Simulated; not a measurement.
## ZrSe2 monolayer (2H) under uniaxial strain along a, the zigzag direction, with the width clamped

Aim: how do the optical modes of ZrSe2 monolayer (2H) shift and split under this strain?

Main program and level: unnamed code; DFT LDA, scalar-relativistic, plane waves, PAW; PAW set soft_1.

### 1. Starting point

The cell holds 3 atoms: 1 Zr and 2 Se. Cell: a = 3.750 Å, b = 3.750 Å, c = 30.460 Å, α = 90.0°, β = 90.0°, γ = 120.0°. Vacuum lies along c. The height across the vacuum is the one that the program set for its solve, not the one typed.

### 2. Bringing the structure to rest

The cell and atoms are relaxed, since residual forces and stress would shift the frequencies. The program lengthens the typed cell of 20.0 Å along the normal to 30.5 Å, as its cut-off of the electrostatics needs, and moves no atom.

input.yaml

```yaml
crystal:
  lattice:
    - [3.75, 0.0, 0.0]
    - [-1.875, 3.2476, 0.0]
    - [0.0, 0.0, 20.0]
  atoms:
    - { symbol: Zr, position: [0.333333, 0.666667, 0.5] }
    - { symbol: Se, position: [0.666667, 0.333333, 0.58325] }
    - { symbol: Se, position: [0.666667, 0.333333, 0.41675] }
  periodic: [true, true, false]
kpoints:
  mp_grid: { grid: [9, 9, 1] }
hamiltonian:
  xc: lda
  pseudopotentials: { kind: paw, paw: { folder: soft_1 }, xc_functional: pbe }
scf:
  occupations: { method: gaussian, width: 0.02 }
output:
  forces: true
  stress: true
  eigenvalues: true
  write_density: true
  write_potential: true
  elf: true
  volumetric_format: npy
relax:
  adjacent_minimum: "off"
  f_tol: 0.005
  max_steps: 80
  cell: { stress_2d_tol: 0.02 }
```

Launch:

```
> dft run input.yaml --threads 4 --pin off --max-ram 16384MiB --backend cpu --events-out ev --progress --plain --runs-dir out
```

Numbers of over 12 decimals in the logs are rounded to 6 here.

Output:

```text
Warning: crystal.periodic: the lattice vector that does not repeat stood 0.000° off the slab's normal, 20.000 Å along it as the deck builds it. The run solves the slab on a vector along the normal, 30.460 Å long, with every atom where it was (on the deck's vector they left 16.67 Å outside them, and the widest stretch free of ions among them is 1.67 Å). A fractional position that the run reports is one of the run's ce [...]
Warning: the atoms were moved onto the symmetric positions of the space group found under crystal.symmetry.tolerance 1.0e-5 (fractional; no operation is sought that the atoms, as they stand in a round, miss by more than twice it, and no atom is moved by as much as it), and the run uses the moved positions. Before a round's move an operation carried an atom to 5.00e-6 Å from where it should land, the largest such dist [...]
crystal.periodic: the lattice vector that does not repeat stood 0.000° off the slab's normal, 20.000 Å along it as the deck builds it. The run solves the slab on a vector along the normal, 30.460 Å long, with every atom where it was (on the deck's vector they left 16.67 Å outside them, and the widest stretch free of ions among them is 1.67 Å). A fractional position that the run reports is one of the run's cell, which [...]
Engine: dft, aarch64-unknown-linux-gnu
Pseudopotentials: kind: paw
Pseudopotential: Zr, paw, valence charge 12, recommended cutoff 420 eV (normal), soft_1/Zr.paw
Pseudopotential: Se, paw, valence charge 16, recommended cutoff 420 eV (normal), soft_1/Se.paw
Functional definition: SPW92
  exchange = slater_x
  correlation = pw_c
Crystal: 3 atoms, lattice volume = 370.957 Å³
Basis set: ecut = 420 eV, 7325 PW (Γ)
Bands: 27, of which v1, the nominal top of the filled ones, is band 22 counted from 1 (21 counted from 0)
Symmetry: 12 space group operations
Space group: P-6m2 (ITA 187), of the structure as read, at distance tolerance 7.2e-5 Å
k-points: 12 of 81 (time reversal used)
Non-local potential: Zr, projectors of the file, l = 0: 3, l = 1: 2, l = 2: 2, l = 3: 1
Non-local potential: Se, projectors of the file, l = 0: 2, l = 1: 2, l = 2: 3, l = 3: 1
PAW form: soft (Blöchl's): semilocal exchange-correlation on the pseudo side does not see the compensation charge
PAW frozen core: Zr, regenerated for the run's functional, and the local potential with it (the file was generated under x = pbe(κ = 0.804, μ = 0.219515), c = pbe(β = 0.066725))
PAW frozen core: Se, regenerated for the run's functional, and the local potential with it (the file was generated under x = pbe(κ = 0.804, μ = 0.219515), c = pbe(β = 0.066725))
PAW one-centre angular grid: Zr, 590 points (default); XC on 64 Gauss nodes
PAW one-centre angular grid: Se, 590 points (default); XC on 64 Gauss nodes
Initial density: superposition of atomic densities (neutral atoms: chi_scale 0, normalization atom)
Initial wavefunctions: pseudopotential atomic-orbital guess
Functional: x = slater, c = lda
SCF iter   1: F=—  HF=-14847.967625 eV  |F-HF|=—  |Δ(HF+E_count)|=         —  Δρ=1.82e-2  dr2=2.02e0  ethr=3.10e-3  ⟨swp⟩=14.0  Hψ=2158  notcnv=0
preconditioner: auto → Resta (q_TF=auto, 1.912 Å⁻¹)  ε∞=1.9  [insulator: Δε(μ)=1.268 eV  Ē_g=8.128 eV  σ=0.020 eV  W_gap=1.00  n_scr=18 (ndim 8)  ℏωp=7.7 eV  f_vac=0.763  D(μ)=0.00/eV (n_scr^D=0)  ε∞_Penn≈1.9  vacuum switching on, ρ_ref=4.8e-3 e/Å³]
SCF iter   2: F=—  HF=-14847.474633 eV  |F-HF|=—  |Δ(HF+E_count)|=   4.93e-1  Δρ=8.87e-3  dr2=6.71e-1  ethr=3.10e-3  ⟨swp⟩=4.2  Hψ=718  notcnv=0  defer=12
SCF iter   3: F=—  HF=-14847.387453 eV  |F-HF|=—  |Δ(HF+E_count)|=   8.72e-2  Δρ=5.35e-3  dr2=2.09e-1  ethr=1.52e-3  ⟨swp⟩=3.2  Hψ=543  notcnv=0  defer=12
SCF iter   4: F=—  HF=-14847.353795 eV  |F-HF|=—  |Δ(HF+E_count)|=   3.37e-2  Δρ=2.28e-3  dr2=2.57e-2  ethr=4.75e-4  ⟨swp⟩=2.8  Hψ=513  notcnv=0  defer=12
SCF iter   5: F=—  HF=-14847.348348 eV  |F-HF|=—  |Δ(HF+E_count)|=   5.45e-3  Δρ=4.99e-4  dr2=1.16e-3  ethr=5.85e-5  ⟨swp⟩=3.1  Hψ=530  notcnv=0  defer=12
SCF iter   6: F=—  HF=-14847.348386 eV  |F-HF|=—  |Δ(HF+E_count)|=   3.74e-5  Δρ=1.01e-4  dr2=2.42e-5  ethr=2.64e-6  ⟨swp⟩=3.1  Hψ=589  notcnv=0  defer=12
SCF iter   7: F=—  HF=-14847.348469 eV  |F-HF|=—  |Δ(HF+E_count)|=   8.33e-5  Δρ=4.31e-5  dr2=1.12e-5  ethr=5.50e-8  ⟨swp⟩=3.3  Hψ=692  notcnv=0  defer=12
SCF iter   8: F=—  HF=-14847.348466 eV  |F-HF|=—  |Δ(HF+E_count)|=   2.58e-6  Δρ=1.29e-5  dr2=6.68e-7  ethr=2.53e-8  ⟨swp⟩=2.7  Hψ=483  notcnv=0  defer=12
SCF iter   9: F=-14847.348466 eV  HF=-14847.348466 eV  |F-HF|=1.53e-8  |Δ(HF+E_count)|=   2.26e-7  Δρ=1.46e-6  dr2=6.91e-9  ethr=2.27e-10  ⟨swp⟩=24.4  Hψ=3618  notcnv=0
SCF 1 converged in 9 iterations: F = -14847.348466 eV  dr2 = 6.91e-9
  greatest PAW one-centre occupation: 1.000 electrons in one spin orbital (limit 2), on the Se atom at site 1 (counted from 0), in its partial waves of l = 2
relax step   1: F+E_penalty+E_count = -14847.34846622 eV  Δ(F+E_penalty+E_count) = +0.000e0 eV  max|allowed force component| = 3.721e-1 eV/Å  Δτ_max = 0.0000 Å  P = -4.010 N/m  Ω = 370.957 Å³  fix = [c, alpha, beta]  reactions: c -0.000 N/m  (9 SCF iters, dr2 threshold 1.00e-7 eV, accepted)
Crystal: 3 atoms, lattice volume = 343.047 Å³
Basis set: ecut = 420 eV, 6593 PW (Γ)
Initial density: handed on by an earlier stage of this run
Initial wavefunctions: those handed on with the density
iter 1 solved again at ethr=4.61e-4 eV; its pass at ethr=3.10e-3 eV (dr2=2.03e-1 eV) is discarded
SCF iter   1: F=—  HF=-14847.471802 eV  |F-HF|=—  |Δ(HF+E_count)|=         —  Δρ=3.28e-3  dr2=2.05e-1  ethr=4.61e-4  ⟨swp⟩=2.0  Hψ=2369  notcnv=0
preconditioner: auto → Resta (q_TF=auto, 1.937 Å⁻¹)  ε∞=2.0  [insulator: Δε(μ)=0.496 eV  Ē_g=7.930 eV  σ=0.020 eV  W_gap=1.00  n_scr=18 (ndim 8)  ℏωp=8.0 eV  f_vac=0.769  D(μ)=0.00/eV (n_scr^D=0)  ε∞_Penn≈2.0  vacuum switching on, ρ_ref=4.6e-3 e/Å³]
SCF iter   2: F=—  HF=-14847.455329 eV  |F-HF|=—  |Δ(HF+E_count)|=   1.65e-2  Δρ=3.00e-3  dr2=1.10e-1  ethr=4.61e-4  ⟨swp⟩=3.6  Hψ=569  notcnv=0
SCF iter   3: F=—  HF=-14847.436719 eV  |F-HF|=—  |Δ(HF+E_count)|=   1.86e-2  Δρ=6.11e-4  dr2=1.64e-3  ethr=2.51e-4  ⟨swp⟩=3.0  Hψ=540  notcnv=0  defer=4
SCF iter   4: F=—  HF=-14847.436324 eV  |F-HF|=—  |Δ(HF+E_count)|=   3.96e-4  Δρ=1.62e-4  dr2=8.99e-5  ethr=3.73e-6  ⟨swp⟩=3.7  Hψ=669  notcnv=0  defer=4
SCF iter   5: F=—  HF=-14847.436405 eV  |F-HF|=—  |Δ(HF+E_count)|=   8.11e-5  Δρ=6.93e-5  dr2=2.62e-5  ethr=2.04e-7  ⟨swp⟩=3.0  Hψ=651  notcnv=0  defer=4
[...]
SCF iter   2: F=—  HF=-14847.424950 eV  |F-HF|=—  |Δ(HF+E_count)|=   4.17e-3  Δρ=1.33e-3  dr2=1.97e-2  ethr=6.71e-5  ⟨swp⟩=3.6  Hψ=584  notcnv=0
SCF iter   3: F=—  HF=-14847.422246 eV  |F-HF|=—  |Δ(HF+E_count)|=   2.70e-3  Δρ=7.72e-4  dr2=3.06e-3  ethr=4.49e-5  ⟨swp⟩=3.3  Hψ=580  notcnv=0
SCF iter   4: F=—  HF=-14847.421620 eV  |F-HF|=—  |Δ(HF+E_count)|=   6.25e-4  Δρ=2.27e-4  dr2=2.26e-4  ethr=6.96e-6  ⟨swp⟩=2.7  Hψ=553  notcnv=0
SCF iter   5: F=—  HF=-14847.421681 eV  |F-HF|=—  |Δ(HF+E_count)|=   6.09e-5  Δρ=6.14e-5  dr2=1.26e-5  ethr=5.13e-7  ⟨swp⟩=3.1  Hψ=633  notcnv=0
SCF iter   6: F=—  HF=-14847.421685 eV  |F-HF|=—  |Δ(HF+E_count)|=   3.18e-6  Δρ=1.63e-5  dr2=7.19e-7  ethr=2.87e-8  ⟨swp⟩=3.2  Hψ=552  notcnv=0
SCF iter   7: F=-14847.421685 eV  HF=-14847.421685 eV  |F-HF|=9.92e-8  |Δ(HF+E_count)|=   1.41e-7  Δρ=2.54e-6  dr2=4.86e-8  ethr=6.82e-10  ⟨swp⟩=18.8  Hψ=3498  notcnv=0
SCF 3 converged in 7 iterations: F = -14847.421685 eV  dr2 = 4.86e-8
  Residual-converged pass: ⟨swp⟩=1.1  Hψ=373  notcnv=0  max |occ|·‖R‖ = 7.1e-9 eV (tolerance 1.0e-8 eV)  dr2=4.86e-8  dr2_onsite=1.29e-9  max |Δocc| = 3.2e-118
  greatest PAW one-centre occupation: 1.000 electrons in one spin orbital (limit 2), on the Se atom at site 2 (counted from 0), in its partial waves of l = 2
relax step   3: F+E_penalty+E_count = -14847.42168477 eV  Δ(F+E_penalty+E_count) = +1.471e-2 eV  max|allowed force component| = 5.764e-1 eV/Å  Δτ_max = 0.0982 Å  P = +0.716 N/m  Ω = 334.818 Å³  energy of the carried Pulay correction = +7.118e-4 eV  fix = [c, alpha, beta]  (7 SCF iters, dr2 threshold 3.00e-7 eV, rejected (line search))
[...]
relax step   4: F+E_penalty+E_count = -14847.46166926 eV  Δ(F+E_penalty+E_count) = -2.527e-2 eV  max|allowed force component| = 3.631e-2 eV/Å  Δτ_max = 0.0415 Å  P = -0.204 N/m  Ω = 345.339 Å³  energy of the carried Pulay correction = +4.971e-4 eV  fix = [c, alpha, beta]  reactions: c -0.000 N/m  (10 SCF iters, accepted)
[...]
relax step   5: F+E_penalty+E_count = -14847.46193724 eV  Δ(F+E_penalty+E_count) = -2.680e-4 eV  max|allowed force component| = 2.871e-3 eV/Å  Δτ_max = 0.0009 Å  P = +0.006 N/m  Ω = 344.300 Å³  energy of the carried Pulay correction = +5.180e-4 eV  fix = [c, alpha, beta]  reactions: c +0.000 N/m  (5 SCF iters, dr2 threshold 8.24e-8 eV, accepted)
Initial wavefunctions: pseudopotential atomic-orbital guess (no wavefunctions were taken with the density)
iter 1 solved again at ethr=7.52e-7 eV; its pass at ethr=3.10e-3 eV (dr2=3.31e-4 eV) is discarded
SCF iter   1: F=—  HF=-14847.461342 eV  |F-HF|=—  |Δ(HF+E_count)|=         —  Δρ=2.83e-5  dr2=4.94e-7  ethr=7.52e-7  ⟨swp⟩=6.6  Hψ=3398  notcnv=0
eigensolver tolerance schedule: the retry pair's looser diagonalisation over-reported the residual by 668.75 of it (diagonalisation noise at 0.19 of the residual, at the tolerance the schedule requests for it); recorded, not acted on — ethr = c·dr2/N_el stays at c = 1.0e-1
preconditioner: auto → Resta (q_TF=auto, 1.936 Å⁻¹)  ε∞=2.0  [insulator: Δε(μ)=0.697 eV  Ē_g=7.894 eV  σ=0.020 eV  W_gap=1.00  n_scr=18 (ndim 8)  ℏωp=8.0 eV  f_vac=0.767  D(μ)=0.00/eV (n_scr^D=0)  ε∞_Penn≈2.0  vacuum switching on, ρ_ref=4.5e-3 e/Å³]
SCF iter   2: F=—  HF=-14847.461412 eV  |F-HF|=—  |Δ(HF+E_count)|=   6.98e-5  Δρ=1.51e-5  dr2=1.84e-7  ethr=1.12e-9  ⟨swp⟩=4.5  Hψ=856  notcnv=0
SCF iter   3: F=—  HF=-14847.461412 eV  |F-HF|=—  |Δ(HF+E_count)|=   6.77e-8  Δρ=4.65e-6  dr2=1.33e-7  ethr=4.19e-10  ⟨swp⟩=2.9  Hψ=488  notcnv=0
SCF iter   4: F=—  HF=-14847.461412 eV  |F-HF|=—  |Δ(HF+E_count)|=   1.61e-8  Δρ=1.96e-6  dr2=2.58e-8  ethr=3.02e-10  ⟨swp⟩=3.0  Hψ=556  notcnv=0
SCF iter   5: F=—  HF=-14847.461412 eV  |F-HF|=—  |Δ(HF+E_count)|=   3.11e-9  Δρ=4.43e-7  dr2=8.89e-10  ethr=5.86e-11  ⟨swp⟩=2.5  Hψ=457  notcnv=0
SCF iter   6: F=—  HF=-14847.461412 eV  |F-HF|=—  |Δ(HF+E_count)|=  1.40e-10  Δρ=6.05e-8  dr2=5.76e-11  ethr=2.02e-12  ⟨swp⟩=3.4  Hψ=707  notcnv=0
SCF iter   7: F=—  HF=-14847.461412 eV  |F-HF|=—  |Δ(HF+E_count)|=  1.82e-12  Δρ=2.27e-8  dr2=4.56e-12  ethr=1.00e-12  ⟨swp⟩=1.9  Hψ=391  notcnv=0
SCF iter   8: F=-14847.461412 eV  HF=-14847.461412 eV  |F-HF|=6.00e-11  |Δ(HF+E_count)|=  8.37e-11  Δρ=4.49e-9  dr2=1.76e-13  ethr=1.00e-12  ⟨swp⟩=11.2  Hψ=2077  notcnv=0
SCF 6 converged in 8 iterations: F = -14847.461412 eV  dr2 = 1.76e-13
relax step   6: F+E_penalty+E_count = -14847.46141193 eV  Δ(F+E_penalty+E_count) = +5.253e-4 eV  max|allowed force component| = 2.796e-3 eV/Å  Δτ_max = 0.0000 Å  P = +0.006 N/m  Ω = 344.300 Å³  fix = [c, alpha, beta]  reactions: c +0.000 N/m  stress off target by 5.70e-3 N/m on what of the cell is left free  SCF on the basis re-selected at this cell (its energy is not comparable with the rows above)  (8 SCF iters)
basis re-selected at this cell: Δ(F+E_penalty+E_count) = +5.253e-4 eV, ΔP = +0.000 N/m vs the last step (what re-selecting the basis moved, of the pressure what is left beyond the Pulay correction that the steps carried, after the strain that the cell walked since its last selection, with what the two solves' SCF thresholds leave and, on support functions, any second-order correction that the steps lacked; it is no measure of the basis error at this ecutwfc). The dense FFT grid was sized anew with the basis: this SCF ran on 25×25×216 points, the steps before it on 27×27×216, so part of this shift can come from that change (see relax.cell in the input reference). [rest of the remark cut]
SCF converged after 8 iterations
Free energy (F): -14847.461412 eV
Harris-Foulkes:  -14847.461412 eV  (|F-HF|=6.00e-11)
Internal energy: -14847.461412 eV  (E = F + TS)
E sigma→0 (E₀):  -14847.461412 eV
Fermi energy:    -6.125244 eV
--- Per-component energies (eV) ---
  E_band       = -1538.529830
  E_kinetic    = 540.966032
  E_local      = -97098.979477  (includes V_loc(G=0)·N_el)
  E_nonlocal   = -623.145946
  E_hartree    = 48246.756930
  E_xc         = -324.156289
  E_vxc        = -364.959078  (∫ρ·V_xc dr)
  E_paw        = -6950.342518  (= ΣΔE_a)
  E_vpaw       = -485.924342  (= ΣTr[D̂ρ^β])
  E_aug_tail   = -0.000785  (compensation charges beyond the density's cutoff)
  E_ewald      = 41356.635522
  E_core_change = 4.805120  (= ΣΔE_core)
  E_smearing   = -0.000000  (= −TS)
  E_closure    = 0.000000  (closes the sum)
  Σ components = -14847.461412   (vs F -14847.461412, Δ=0.00e0)
--- Forces (eV/Å), atoms counted from 1 ---
  atom   1  Zr     0.00000000    -0.00000000     0.00000000
  atom   2  Se     0.00000000    -0.00000000    -0.00279574
  atom   3  Se     0.00000000     0.00000000     0.00279574
  max |Σ_I F_I| component: 7.86e-17 eV/Å
--- 2D stress c σ (N/m, compression-positive) ---
        0.005704       0.000000       0.000000
        0.000000       0.005704       0.000000
        0.000000       0.000000       0.000000
  P = ½ c Tr σ = 0.0057 N/m
--- Band table (eV; the first three rows and the last of 12) ---
  k-point 0: bands = [... 18 lower, -7.6762, -6.9924, -6.6989, -6.6989, -4.5593, -2.7212, -2.7212, -2.6091, ... 1 higher]
  k-point 1: bands = [... 18 lower, -7.5607, -7.4792, -6.9316, -6.5477, -4.7454, -2.8855, -2.8766, -2.7219, ... 1 higher]
  k-point 2: bands = [... 18 lower, -8.2493, -7.4083, -7.2742, -6.6866, -5.3163, -2.9275, -2.8972, -2.7151, ... 1 higher]
  k-point 11: bands = [... 18 lower, -9.1003, -8.7949, -8.0692, -7.1707, -4.9848, -3.5510, -1.8284, -1.6915, ... 1 higher]
--- Relaxed structure (5 steps of the walk, 4 accepted, 1 SCFs on fresh bases) ---
  F+E_penalty+E_count = -14847.46141193 eV   max|allowed force component| = 2.796e-3 eV/Å   (the final SCF, on the basis selected at the relaxed cell)
  cell:  # Å, volume = 344.3002 Å³
    - [3.612754, 0.0, 0.0]
    - [-1.806377, 3.128736, 0.0]
    - [0.0, 0.0, 30.46]
  atoms:
    - { symbol: Zr, position: [0.333333, 0.666667, 0.328299] }
    - { symbol: Se, position: [0.666667, 0.333333, 0.383221] }
    - { symbol: Se, position: [0.666667, 0.333333, 0.273378] }
```

Elapsed: 24 s, on 4 threads of Arm Neoverse V1, shared host; peak memory 0.7 GiB; 89 s of CPU time.

Step by step:

```csv
step,energy less that of the first step (eV),largest force component (eV/Å),volume (Å³)
1,0.0000,0.3721,370.96
2,-0.0879,0.6069,343.05
3,-0.0732,0.5764,334.82
4,-0.1132,0.0363,345.34
5,-0.1135,0.0029,344.30
6*,-0.1129,0.0028,344.30
```

Relaxation steps marked * repeat the geometry before them on a plane-wave basis chosen anew for their cell, so energy and pressure can jump there. Relaxation step 3 was tried and not accepted.

Forces are held to the 12 operations that the run works with; a distortion that breaks them can't arise in this run.

```csv
cell as run,before,after,change
a (Å),3.750,3.613,-3.7 %
b (Å),3.750,3.613,-3.7 %
```

Final coordinates:

```
Zr Se
1.0
     3.61275    0.00000    0.00000
    -1.80638    3.12874    0.00000
     0.00000    0.00000   30.46000
Zr Se
1 2
Direct
  0.33333 0.66667 0.32830
  0.66667 0.33333 0.38322
  0.66667 0.33333 0.27338
```

Numbers from this step:

| Quantity | Value |
| --- | --- |
| gap on the k-mesh | 0.6967 eV |
| area per atom | 3.768 Å² |

ELF in the ac plane at fractional y = 0.333, with atoms of Se within 0.2 Å of it. It is the smooth field of the valence electrons, not physical close to the nuclei.

Values, 24 rows by 14 columns, each cell a mean:
```
0.00 0.00 0.00 0.00 0.00 0.00 0.00 0.00 0.00 0.00 0.00 0.00 0.00 0.00
0.00 0.00 0.00 0.00 0.00 0.00 0.00 0.00 0.00 0.00 0.00 0.00 0.00 0.00
0.00 0.00 0.00 0.00 0.00 0.00 0.00 0.00 0.00 0.00 0.00 0.00 0.00 0.00
0.00 0.00 0.00 0.00 0.00 0.00 0.00 0.00 0.00 0.00 0.00 0.00 0.00 0.00
0.00 0.00 0.00 0.00 0.00 0.00 0.00 0.00 0.00 0.00 0.00 0.00 0.00 0.00
0.00 0.00 0.00 0.00 0.00 0.00 0.00 0.00 0.00 0.00 0.00 0.00 0.00 0.00
0.00 0.00 0.00 0.00 0.00 0.00 0.00 0.00 0.00 0.00 0.00 0.00 0.00 0.00
0.00 0.00 0.00 0.00 0.00 0.00 0.00 0.00 0.00 0.00 0.00 0.00 0.00 0.00
0.00 0.00 0.00 0.00 0.00 0.00 0.00 0.00 0.00 0.00 0.00 0.00 0.00 0.00
0.00 0.00 0.00 0.00 0.00 0.00 0.00 0.00 0.00 0.00 0.00 0.00 0.00 0.00
0.00 0.00 0.00 0.00 0.00 0.00 0.00 0.00 0.00 0.00 0.00 0.00 0.00 0.00
0.00 0.00 0.00 0.00 0.00 0.00 0.00 0.00 0.00 0.00 0.00 0.00 0.00 0.00
0.01 0.00 0.00 0.00 0.00 0.02 0.04 0.08 0.11 0.12 0.11 0.09 0.06 0.03
0.20 0.06 0.02 0.03 0.13 0.34 0.54 0.65 0.71 0.73 0.72 0.68 0.59 0.44
0.59 0.30 0.12 0.20 0.48 0.72 0.78 0.73 0.54 0.42 0.47 0.67 0.78 0.76
0.31 0.20 0.17 0.19 0.27 0.42 0.54 0.57 0.54 0.51 0.52 0.57 0.56 0.48
0.27 0.19 0.18 0.19 0.24 0.36 0.48 0.53 0.52 0.49 0.50 0.53 0.51 0.42
0.60 0.31 0.13 0.21 0.49 0.72 0.78 0.72 0.51 0.38 0.43 0.65 0.77 0.77
0.24 0.07 0.02 0.04 0.16 0.39 0.59 0.69 0.75 0.77 0.76 0.72 0.64 0.49
0.01 0.00 0.00 0.00 0.01 0.02 0.06 0.10 0.14 0.15 0.15 0.12 0.08 0.04
0.00 0.00 0.00 0.00 0.00 0.00 0.00 0.00 0.00 0.00 0.00 0.00 0.00 0.00
0.00 0.00 0.00 0.00 0.00 0.00 0.00 0.00 0.00 0.00 0.00 0.00 0.00 0.00
0.00 0.00 0.00 0.00 0.00 0.00 0.00 0.00 0.00 0.00 0.00 0.00 0.00 0.00
0.00 0.00 0.00 0.00 0.00 0.00 0.00 0.00 0.00 0.00 0.00 0.00 0.00 0.00
```
Columns run along a (3.6 Å), rows up along c (30.5 Å). Atoms in or near the plane, at fractional coordinates: Se at (0.67, 0.38), Se at (0.67, 0.27).

Valence density in the ac plane at fractional y = 0.333, with atoms of Se within 0.2 Å of it. It is the smooth field of the valence electrons, not physical close to the nuclei.

Values in e/Å³, 24 rows by 14 columns, each cell a mean:
```
 0  0  0  0  0  0  0  0  0  0  0  0  0  0
 0  0  0  0  0  0  0  0  0  0  0  0  0  0
 0  0  0  0  0  0  0  0  0  0  0  0  0  0
 0  0  0  0  0  0  0  0  0  0  0  0  0  0
 0  0  0  0  0  0  0  0  0  0  0  0  0  0
 0  0  0  0  0  0  0  0  0  0  0  0  0  0
 0  0  0  0  0  0  0  0  0  0  0  0  0  0
 0  0  0  0  0  0  0  0  0  0  0  0  0  0
 0  0  0  0  0  0  0  0  0  0  0  0  0  0
 0  0  0  0  0  0  0  0  0  0  0  0  0  0
 0  0  0  0  0  0  0  0  0  0  0  0  0  0
 0  0  0  0  0  0  0  0  0  0  0  0  0  0
 0  0  0  0  0  0  0  0  0  0  0  0  0  0
 0  0  0  0  0  0  0  0  0  0  0  0  0  0
 0  0  0  0  0  0  1  2 10 21 15  4  1  0
 0  0  0  0  0  0  0  1  1  2  2  1  0  0
 0  0  0  0  0  0  0  0  1  1  1  1  0  0
 0  0  0  0  0  0  1  2 10 22 16  4  1  0
 0  0  0  0  0  0  0  0  0  0  0  0  0  0
 0  0  0  0  0  0  0  0  0  0  0  0  0  0
 0  0  0  0  0  0  0  0  0  0  0  0  0  0
 0  0  0  0  0  0  0  0  0  0  0  0  0  0
 0  0  0  0  0  0  0  0  0  0  0  0  0  0
 0  0  0  0  0  0  0  0  0  0  0  0  0  0
```
Columns run along a (3.6 Å), rows up along c (30.5 Å). Atoms in or near the plane, at fractional coordinates: Se at (0.67, 0.38), Se at (0.67, 0.27).

Electrostatic potential energy in the ac plane at fractional y = 0.333, with atoms of Se within 0.2 Å of it. With pseudopotentials it is smooth inside the atoms' cores, unlike the true potential.

Values in eV, 24 rows by 14 columns, each cell a mean:
```
  0   0   0   0   0   0   0   0   0   0   0   0   0   0
  0   0   0   0   0   0   0   0   0   0   0   0   0   0
  0   0   0   0   0   0   0   0   0   0   0   0   0   0
  0   0   0   0   0   0   0   0   0   0   0   0   0   0
  0   0   0   0   0   0   0   0   0   0   0   0   0   0
  0   0   0   0   0   0   0   0   0   0   0   0   0   0
  0   0   0   0   0   0   0   0   0   0   0   0   0   0
  0   0   0   0   0   0   0   0   0   0   0   0   0   0
  0   0   0   0   0   0   0   0   0   0   0   0   0   0
  0   0   0   0   0   0   0   0   0   0   0   0   0   0
  0   0   0   0   0   0   0   0   0   0   0   0   0   0
  0   0   0   0   0   0   0   0   0   0   0   0   0   0
  0   0   0   0   0   0   0   0   0   0   0   0   0   0
 -1   0   0   0   0  -1  -1  -2  -3  -3  -3  -2  -2  -1
 -4  -2  -2  -2  -3  -8 -15 -17 -10  -7  -8 -16 -17 -11
 -9 -10 -11 -11  -9  -8 -10 -11 -12 -11 -12 -12 -10  -8
 -9 -11 -12 -12 -10  -9  -9 -10 -11 -11 -11 -11  -9  -8
 -5  -3  -2  -2  -4  -8 -16 -18 -10  -7  -8 -16 -18 -12
 -1   0   0   0  -1  -1  -2  -3  -4  -5  -5  -3  -2  -1
  0   0   0   0   0   0   0   0   0   0   0   0   0   0
  0   0   0   0   0   0   0   0   0   0   0   0   0   0
  0   0   0   0   0   0   0   0   0   0   0   0   0   0
  0   0   0   0   0   0   0   0   0   0   0   0   0   0
  0   0   0   0   0   0   0   0   0   0   0   0   0   0
```
Columns run along a (3.6 Å; values clipped at the 3rd and 97th percentile), rows up along c (30.5 Å). Atoms in or near the plane, at fractional coordinates: Se at (0.67, 0.38), Se at (0.67, 0.27).

[end of part 1 of 3]

[Logs are printed without paths, hosts, clocks, repeated set-up lines and the standing remarks that a program may print on its own settings, such as how far it seeks lower states.]

[Hosts, paths, dates, database ids (printed as entryN), source tags and the programs' standing remarks are cut or masked in the printed files.]
